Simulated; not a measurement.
Computed results, one entry a study.

## Stack of Ta2N(OH)2 MXene under Zr2NS2 MXene, unshifted in a perpendicular field

The cell holds 12 atoms: 2 H, 2 O, 2 Ta, 2 N, 2 S and 2 Zr. Its edges and angles: a = 3.352 Å, b = 3.352 Å, c = 31.726 Å, α = 90.0°, β = 90.0°, γ = 120.0°. Regions: layer 1: Ta2N(OH)2 MXene, 7 atoms (2 H, 2 O, 2 Ta and 1 N); layer 2: Zr2NS2 MXene, 5 atoms (2 S, 2 Zr and 1 N). Vacuum lies along c.

```xyz
12
Lattice="3.3523 0.0000 0.0000 -1.6761 2.9031 0.0000 0.0000 0.0000 31.7261" Properties=species:S:1:pos:R:3
H     0.0000    1.9354    9.0000
O     0.0000    1.9354    9.9771
Ta    1.6761    0.9677   11.2363
N     0.0000    0.0000   12.2093
Ta    0.0000    1.9354   13.2412
O     1.6761    0.9677   14.3814
H     1.6761    0.9677   15.3771
S     0.0000    1.9354   16.9151
Zr    1.6761    0.9677   18.5748
N     0.0000    0.0000   19.8294
Zr    0.0000    1.9354   21.1220
S     1.6761    0.9677   22.7261
```

* method: plane-wave DFT, PBE-D4, built-in PAW (and 2 further levels or steps)
* program: unnamed code
* settings of one run: cutoff 420 eV, 18×18×1 k-mesh, smearing width 0.05 eV, 2 layers, stack of Ta2N(OH)2 MXene under Zr2NS2 MXene, unshifted, PAW set soft 2
* cost: 9 runs, 22 min in all on 4 threads of Intel Xeon Platinum 8375C at 2.90GHz (Ice Lake), shared host (the runs of this entry)
* notes: The program’s warnings: xc potential rough in thin density. There is no gap over 0.03 eV, with or without the field. The first relaxation ran with spin and lost its moment, and the later runs have none; other magnetic states were not tried. Spin-orbit coupling is left out, which matters for the bands of elements this heavy. The MXene’s terminations sit over the metal atoms of its far layer; the site over carbon or nitrogen, which some compounds prefer, was not run.
* gap without field: none
* work function, upper face: 5.93 eV
* step between the vacuum levels: 3.69 eV
* equivalent conductor thickness, atoms held: 17.2 Å

The induced dipole equals that of a perfect conductor 17.23 Å thick, while the outer atoms lie 13.73 Å apart. The two faces differ: the vacuum level above lies 3.69 eV higher than the one below.

[Logs are printed without paths, hosts, clocks, repeated set-up lines and the standing remarks that a program may print on its own settings, such as how far it seeks lower states.]

[Hosts, paths, dates, database ids (printed as entryN), source tags and the programs' standing remarks are cut or masked in the printed files.]

[Maps of the electrostatic potential energy from the program leave out the sawtooth potential of an applied field or a dipole correction, so their vacuum need not be flat; planar profiles and work functions include it.]
